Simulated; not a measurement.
# Scatterers in a linear Na chain, part 2 of 5

Which defect blocks the current most, and in which spin?

DFT LDA, plane waves, PAW; relaxation of a chain's period (the session's first sound run).

So far. Step 2 (The relaxed wire): The cell's length comes to 3.260 Å with no moment. Step 3 (Bands of the perfect wire): At the computed energy nearest the Fermi level there are 1 channel a spin, and the thermal average gives 1.000 G₀.

### Step 4. Relaxation of the scattering region, 13 atoms, spin collinear, start atoms

This step: DFT LDA, plane waves, PAW; relaxation of a junction in a chain, ends held.

System of this step: linear Na chain, N placed at the side, top site. The cell holds 13 atoms: 12 Na and 1 N. Its edges and angles: a = 7.500 Å, b = 7.500 Å, c = 39.117 Å, α = 90.0°, β = 90.0°, γ = 90.0°. Regions: held atoms, 7 atoms (7 Na); free atoms, 6 atoms (5 Na and 1 N). Vacuum lies along a and b. The structure's axis is c.

6 atoms at the defect are free to relax, while 7 stay where the perfect chain has them, so that the ends still repeat as a lead.

Contents of input.yaml:

```yaml
crystal:
  lattice:
    - [7.5, 0.0, 0.0]
    - [0.0, 7.5, 0.0]
    - [0.0, 0.0, 39.1168366563]
  atoms:
    - { symbol: Na, position: [0.5, 0.5, 0.0] }
    - { symbol: Na, position: [0.5, 0.5, 0.083333333] }
    - { symbol: Na, position: [0.5, 0.5, 0.166666667] }
    - { symbol: Na, position: [0.5, 0.5, 0.25] }
    - { symbol: Na, position: [0.5, 0.5, 0.333333333] }
    - { symbol: Na, position: [0.5, 0.5, 0.416666667] }
    - { symbol: Na, position: [0.5, 0.5, 0.5] }
    - { symbol: Na, position: [0.5, 0.5, 0.583333333] }
    - { symbol: Na, position: [0.5, 0.5, 0.666666667] }
    - { symbol: Na, position: [0.5, 0.5, 0.75] }
    - { symbol: Na, position: [0.5, 0.5, 0.833333333] }
    - { symbol: Na, position: [0.5, 0.5, 0.916666667] }
    - { symbol: "N", position: [0.5, 0.80652, 0.5], spin: 0.3 }
magnetization:
  spin_polarized: true
kpoints:
  mp_grid: { grid: [1, 1, 2] }
scf:
  occupations: { method: fermi_dirac, width: 0.05 }
hamiltonian:
  xc: lda
relax:
  constraints: [{ sites: [0, 1, 2, 3, 9, 10, 11] }]
  f_tol: 0.03
  max_steps: 40
```

Run with:

```
$ dft run input.yaml --threads 4 --pin off --max-ram 8192MiB --backend cpu --events-out ev --progress --plain --runs-dir out
```

Numbers of over 12 decimals in the logs are rounded to 6 here.

The program printed:

```text
[...]
Crystal: 13 atoms, lattice volume = 2200.322 Å³
Basis set: ecut = 420 eV, 43115 PW (Γ)
Bands: 70, of which v1, the nominal top of the filled ones, is band 57 counted from 1 (56 counted from 0)
Symmetry: 4 space group operations
[...]
k-points: 2
[...]
Starting moments: Σ|m| = 0.3 μB on 1 of 13 sites
[...]
SCF iter   1: F=—  HF=-17969.916068 eV  |F-HF|=—  |Δ(HF+E_count)|=         —  Δρ=1.61e-2 (↑1.35e-2 ↓1.61e-2)  dr2=7.53e1  dr2_m=3.71e-2  M=0.011 μB ∫|m|=0.073 μB  β_m=0.30  ethr=3.10e-3  ⟨swp⟩=13.5  Hψ=1221  notcnv=0
[...]
spin=Collinear: Resta preconditioning applied to the charge; magnetization (m = ρ↑ − ρ↓) channel mixes plain (no charge-response kernel on spin).
SCF iter   2: F=—  HF=-18003.241676 eV  |F-HF|=—  |Δ(HF+E_count)|=    3.33e1  Δρ=2.33e-2 (↑2.33e-2 ↓2.10e-2)  dr2=6.77e2  dr2_m=2.80e-2  M=-0.000 μB ∫|m|=0.012 μB  β_m=0.30  ethr=3.10e-3  ⟨swp⟩=9.5  Hψ=1132  notcnv=0  defer=14
[...]
SCF iter  26: F=-17961.526329 eV  HF=-17961.526342 eV  |F-HF|=1.36e-5  |Δ(HF+E_count)|=   8.91e-7  Δρ=3.31e-6 (↑2.61e-6 ↓3.31e-6)  dr2=1.45e-5  dr2_m=3.43e-8  M=2.041 μB ∫|m|=2.818 μB  ethr=1.99e-8  ⟨swp⟩=2.0  Hψ=589  notcnv=0
SCF 1 converged in 26 iterations: F = -17961.526329 eV  dr2 = 1.45e-5
[...]
relax step   1: F+E_penalty+E_count = -17961.52632860 eV  Δ(F+E_penalty+E_count) = +0.000e0 eV  max|allowed force component| = 3.906e-1 eV/Å  Δτ_max = 0.0000 Å  (26 SCF iters, dr2 threshold 2.25e-5 eV, accepted)
[...]
Starting moments: Σ|m| = 0.3 μB on 1 of 13 sites; this step starts from the density that it was given
[...]
SCF iter   1: F=—  HF=-17961.414068 eV  |F-HF|=—  |Δ(HF+E_count)|=         —  Δρ=3.64e-3 (↑3.29e-3 ↓3.64e-3)  dr2=9.38e-2  dr2_m=2.13e-1  M=1.948 μB ∫|m|=2.919 μB  β_m=0.30  ethr=9.85e-5  ⟨swp⟩=1.2  Hψ=898  notcnv=0  defer=12
[...]
spin=Collinear: LDOS preconditioning applied to the charge; magnetization (m = ρ↑ − ρ↓) channel mixes plain (no charge-response kernel on spin).
SCF iter   2: F=—  HF=-17961.502550 eV  |F-HF|=—  |Δ(HF+E_count)|=   8.85e-2  Δρ=2.92e-3 (↑2.38e-3 ↓2.92e-3)  dr2=1.02e-1  dr2_m=1.27e-1  M=1.897 μB ∫|m|=2.865 μB  β_m=0.65  ethr=8.30e-5  ⟨swp⟩=2.0  Hψ=299  notcnv=0  defer=12
[...]
SCF iter   9: F=-17961.619023 eV  HF=-17961.619030 eV  |F-HF|=6.65e-6  |Δ(HF+E_count)|=   2.10e-6  Δρ=1.03e-5 (↑2.47e-6 ↓1.03e-5)  dr2=8.06e-6  dr2_m=5.36e-7  M=1.950 μB ∫|m|=2.919 μB  ethr=8.44e-9  ⟨swp⟩=3.5  Hψ=790  notcnv=0
SCF 2 converged in 9 iterations: F = -17961.619023 eV  dr2 = 8.06e-6
relax step   2: F+E_penalty+E_count = -17961.61902316 eV  Δ(F+E_penalty+E_count) = -9.269e-2 eV  max|allowed force component| = 3.116e-1 eV/Å  Δτ_max = 0.1942 Å  (9 SCF iters, dr2 threshold 9.54e-6 eV, accepted)
SCF iter   1: F=—  HF=-17961.562107 eV  |F-HF|=—  |Δ(HF+E_count)|=         —  Δρ=3.46e-3 (↑3.16e-3 ↓3.46e-3)  dr2=1.17e-1  dr2_m=1.92e-1  M=1.861 μB ∫|m|=3.059 μB  β_m=0.30  ethr=1.04e-3  ⟨swp⟩=6.2  Hψ=696  notcnv=0  defer=9
[...]
SCF iter   9: F=-17961.746922 eV  HF=-17961.746923 eV  |F-HF|=5.14e-7  |Δ(HF+E_count)|=   1.96e-7  Δρ=1.98e-6 (↑1.55e-6 ↓1.98e-6)  dr2=8.38e-7  dr2_m=3.07e-8  M=1.854 μB ∫|m|=2.959 μB  ethr=5.37e-9  ⟨swp⟩=3.2  Hψ=795  notcnv=0
SCF 3 converged in 9 iterations: F = -17961.746922 eV  dr2 = 8.38e-7
relax step   3: F+E_penalty+E_count = -17961.74692243 eV  Δ(F+E_penalty+E_count) = -1.279e-1 eV  max|allowed force component| = 3.054e-1 eV/Å  Δτ_max = 0.1940 Å  (9 SCF iters, dr2 threshold 6.07e-6 eV, accepted)
[... from here on, the SCF cycles and remarks between the steps are left out ...]
relax step   4: F+E_penalty+E_count = -17961.93998855 eV  Δ(F+E_penalty+E_count) = -1.931e-1 eV  max|allowed force component| = 2.814e-1 eV/Å  Δτ_max = 0.1949 Å  (8 SCF iters, dr2 threshold 5.93e-5 eV, accepted)
relax step   5: F+E_penalty+E_count = -17962.15427655 eV  Δ(F+E_penalty+E_count) = -2.143e-1 eV  max|allowed force component| = 3.708e-1 eV/Å  Δτ_max = 0.1914 Å  (9 SCF iters, dr2 threshold 6.72e-5 eV, accepted)
relax step   6: F+E_penalty+E_count = -17962.40007551 eV  Δ(F+E_penalty+E_count) = -2.458e-1 eV  max|allowed force component| = 4.900e-1 eV/Å  Δτ_max = 0.1921 Å  (8 SCF iters, dr2 threshold 1.00e-4 eV, accepted)
relax step   7: F+E_penalty+E_count = -17962.66785991 eV  Δ(F+E_penalty+E_count) = -2.678e-1 eV  max|allowed force component| = 6.038e-1 eV/Å  Δτ_max = 0.1905 Å  (8 SCF iters, dr2 threshold 1.00e-4 eV, accepted)
relax step   8: F+E_penalty+E_count = -17962.96145885 eV  Δ(F+E_penalty+E_count) = -2.936e-1 eV  max|allowed force component| = 7.033e-1 eV/Å  Δτ_max = 0.1917 Å  (8 SCF iters, dr2 threshold 1.00e-4 eV, accepted)
relax step   9: F+E_penalty+E_count = -17963.25390962 eV  Δ(F+E_penalty+E_count) = -2.925e-1 eV  max|allowed force component| = 7.088e-1 eV/Å  Δτ_max = 0.1947 Å  (7 SCF iters, dr2 threshold 1.00e-4 eV, accepted)
relax step  10: F+E_penalty+E_count = -17963.52860386 eV  Δ(F+E_penalty+E_count) = -2.747e-1 eV  max|allowed force component| = 5.531e-1 eV/Å  Δτ_max = 0.2000 Å  (7 SCF iters, dr2 threshold 1.00e-4 eV, accepted)
relax step  11: F+E_penalty+E_count = -17963.70033559 eV  Δ(F+E_penalty+E_count) = -1.717e-1 eV  max|allowed force component| = 1.905e-1 eV/Å  Δτ_max = 0.2000 Å  (12 SCF iters, dr2 threshold 1.00e-4 eV, accepted)
relax step  12: F+E_penalty+E_count = -17963.73425240 eV  Δ(F+E_penalty+E_count) = -3.392e-2 eV  max|allowed force component| = 4.993e-2 eV/Å  Δτ_max = 0.2000 Å  (12 SCF iters, dr2 threshold 4.31e-6 eV, accepted)
relax step  13: F+E_penalty+E_count = -17963.73629308 eV  Δ(F+E_penalty+E_count) = -2.041e-3 eV  max|allowed force component| = 7.960e-3 eV/Å  Δτ_max = 0.0642 Å  (10 SCF iters, accepted)
relax step  14: F+E_penalty+E_count = -17963.73989740 eV  Δ(F+E_penalty+E_count) = -3.604e-3 eV  max|allowed force component| = 3.671e-2 eV/Å  Δτ_max = 0.1963 Å  (10 SCF iters, accepted)
relax step  15: F+E_penalty+E_count = -17963.74193792 eV  Δ(F+E_penalty+E_count) = -2.041e-3 eV  max|allowed force component| = 2.499e-2 eV/Å  Δτ_max = 0.1950 Å  (11 SCF iters, accepted)
relax step  16: F+E_penalty+E_count = -17963.74432952 eV  Δ(F+E_penalty+E_count) = -2.392e-3 eV  max|allowed force component| = 1.393e-2 eV/Å  Δτ_max = 0.1941 Å  (11 SCF iters, accepted)
relax step  17: F+E_penalty+E_count = -17963.74717023 eV  Δ(F+E_penalty+E_count) = -2.841e-3 eV  max|allowed force component| = 3.619e-2 eV/Å  Δτ_max = 0.1925 Å  (10 SCF iters, accepted)
SCF iter   1: F=—  HF=-17963.686237 eV  |F-HF|=—  |Δ(HF+E_count)|=         —  Δρ=4.21e-3 (↑1.56e-3 ↓4.21e-3)  dr2=2.02e-1  dr2_m=1.23e-1  M=1.065 μB ∫|m|=1.411 μB  β_m=0.30  ethr=1.92e-3  ⟨swp⟩=5.0  Hψ=670  notcnv=0  defer=3
[...]
SCF iter  10: F=-17963.749364 eV  HF=-17963.749364 eV  |F-HF|=5.48e-9  |Δ(HF+E_count)|=   3.38e-8  Δρ=3.88e-7 (↑3.79e-7 ↓3.88e-7)  dr2=2.52e-8  dr2_m=1.62e-9  M=1.098 μB ∫|m|=1.422 μB  ethr=8.85e-11  ⟨swp⟩=5.0  Hψ=774  notcnv=0
SCF 18 converged in 10 iterations: F = -17963.749364 eV  dr2 = 2.52e-8
relax step  18: F+E_penalty+E_count = -17963.74936426 eV  Δ(F+E_penalty+E_count) = -2.194e-3 eV  max|allowed force component| = 2.589e-2 eV/Å  Δτ_max = 0.1945 Å  (10 SCF iters, accepted)
SCF converged after 10 iterations
Magnetization: 1.0980 μB (57.0490 up, 55.9510 down)
Absolute magnetization: 1.4238 μB (∫|ρ↑−ρ↓|, with the PAW one-centre terms)
[...]
Per-site moments (μB) at R_I (Å): [(0.00403891, 1.344641), (-0.00294328, 1.344641), (0.00460343, 1.344641), (-0.00384659, 1.344641), (0.013787, 1.501888), (-0.00119189, 0.902524), (-0.00310759, 0.898629), (-0.00119189, 0.902524), (0.013787, 1.501888), (-0.00384659, 1.344641), (0.00460343, 1.344641), (-0.00294328, 1.344641), (0.813326, 0.898629)]
Free energy (F): -17963.749364 eV
[...]
Internal energy: -17963.671172 eV  (E = F + TS)
E sigma→0 (E₀):  -17963.710268 eV
Entropy (-TS):   -0.078192 eV (-6.015 meV/atom)
Fermi energy:    -2.253686 eV
[...]
--- Forces (eV/Å), atoms counted from 1 ---
  atom   1  Na     0.00000000     0.00000315     0.00000000
  atom   2  Na    -0.00000000    -0.00016274    -0.00048032
  atom   3  Na     0.00000000     0.00134864     0.00111526
  atom   4  Na     0.00000000     0.00475027     0.16486218
  atom   5  Na     0.00000000    -0.00284136     0.00091111
  atom   6  Na     0.00000000    -0.00622078     0.01375109
  atom   7  Na     0.00000000    -0.01969166     0.00000000
  atom   8  Na     0.00000000    -0.00622078    -0.01375109
  atom   9  Na     0.00000000    -0.00284136    -0.00091111
  atom  10  Na     0.00000000     0.00475027    -0.16486218
  atom  11  Na    -0.00000000     0.00134864    -0.00111526
  atom  12  Na     0.00000000    -0.00016274     0.00048032
  atom  13  N      0.00000000     0.02589077     0.00000000
  max |Σ_I F_I| component: 4.97e-5 eV/Å
--- Relaxed structure (18 steps of the walk, 18 accepted, 0 SCFs on fresh bases) ---
  F+E_penalty+E_count = -17963.74936426 eV   max|allowed force component| = 2.589e-2 eV/Å
  atoms:
    - { symbol: Na, position: [0.5, 0.5, 0.0] }
    - { symbol: Na, position: [0.5, 0.5, 0.083333333] }
    - { symbol: Na, position: [0.5, 0.5, 0.166666667] }
    - { symbol: Na, position: [0.5, 0.5, 0.25] }
    - { symbol: Na, position: [0.5, 0.543085, 0.342711] }
    - { symbol: Na, position: [0.5, 0.525665, 0.447643] }
    - { symbol: Na, position: [0.5, 0.132552, 0.5] }
    - { symbol: Na, position: [0.5, 0.525665, 0.552357] }
    - { symbol: Na, position: [0.5, 0.543085, 0.657289] }
    - { symbol: Na, position: [0.5, 0.5, 0.75] }
    - { symbol: Na, position: [0.5, 0.5, 0.833333333] }
    - { symbol: Na, position: [0.5, 0.5, 0.916666667] }
    - { symbol: N, position: [0.5, 0.423018, 0.5] }
```

Elapsed: 2.8 min, on 4 threads of Arm Neoverse V1, shared host; peak memory 2.7 GiB; 11 min of CPU time.

Relaxation path:

| step | energy less that of the first step (eV) | largest force component (eV/Å) |
| --- | --- | --- |
| 1 | 0.0000 | 0.3906 |
| 2 | -0.0927 | 0.3116 |
| 3 | -0.2206 | 0.3054 |
| 4 | -0.4137 | 0.2814 |
| 5 | -0.6279 | 0.3708 |
| 6 | -0.8737 | 0.4900 |
| 7 | -1.1415 | 0.6038 |
| 8 | -1.4351 | 0.7033 |
| 9 | -1.7276 | 0.7088 |
| 10 | -2.0023 | 0.5531 |
| 11 | -2.1740 | 0.1905 |
| 12 | -2.2079 | 0.0499 |
| 13 | -2.2100 | 0.0080 |
| 14 | -2.2136 | 0.0367 |
| 15 | -2.2156 | 0.0250 |
| 16 | -2.2180 | 0.0139 |
| 17 | -2.2208 | 0.0362 |
| 18 | -2.2230 | 0.0259 |

Forces are held to the 4 operations that the run works with; a distortion that breaks them can't arise in this run.

The atoms that moved most (Å):

| atom | dx | dy | dz | length |
| --- | --- | --- | --- | --- |
| N13 | 0.000 | -2.876 | 0.000 | 2.876 |
| Na7 | 0.000 | -2.756 | 0.000 | 2.756 |
| Na8 | 0.000 | 0.192 | -1.212 | 1.227 |
| Na6 | 0.000 | 0.192 | 1.212 | 1.227 |
| Na9 | 0.000 | 0.323 | -0.367 | 0.489 |
| Na5 | 0.000 | 0.323 | 0.367 | 0.489 |

Final coordinates:

```
Na N
1.0
     7.50000    0.00000    0.00000
     0.00000    7.50000    0.00000
     0.00000    0.00000   39.11684
Na N
12 1
Direct
  0.50000 0.50000 0.00000
  0.50000 0.50000 0.08333
  0.50000 0.50000 0.16667
  0.50000 0.50000 0.25000
  0.50000 0.54309 0.34271
  0.50000 0.52566 0.44764
  0.50000 0.13255 0.50000
  0.50000 0.52566 0.55236
  0.50000 0.54309 0.65729
  0.50000 0.50000 0.75000
  0.50000 0.50000 0.83333
  0.50000 0.50000 0.91667
  0.50000 0.42302 0.50000
```

Numbers from this step:

| Property | Result |
| --- | --- |
| energy at zero smearing | -17963.7103 eV |
| total moment | 1.098 μB |
| absolute moment | 1.424 μB |

Site moment by atom:

| atom | site moment (μB) |
| --- | --- |
| Na1 | 0.004 |
| Na2 | -0.003 |
| Na3 | 0.005 |
| Na4 | -0.004 |
| Na5 | 0.014 |
| Na6 | -0.001 |
| Na7 | -0.003 |
| Na8 | -0.001 |
| Na9 | 0.014 |
| Na10 | -0.004 |
| Na11 | 0.005 |
| Na12 | -0.003 |
| N13 | 0.813 |

The largest force component on a free atom ends at 0.026 eV/Å, under the limit of 0.03. N ends nearest to Na at 2.18 Å, Na at 2.19 Å and Na at 2.19 Å; its sphere holds +0.81 μB. 5 atoms of the wire itself, hydrogen apart, moved by over 0.45 Å, up to 2.76 Å.

[end of part 2 of 5]

[Logs are printed without paths, hosts, clocks, repeated set-up lines and the standing remarks that a program may print on its own settings, such as how far it seeks lower states.]

[Hosts, paths, dates, database ids (printed as entryN), source tags and the programs' standing remarks are cut or masked in the printed files.]
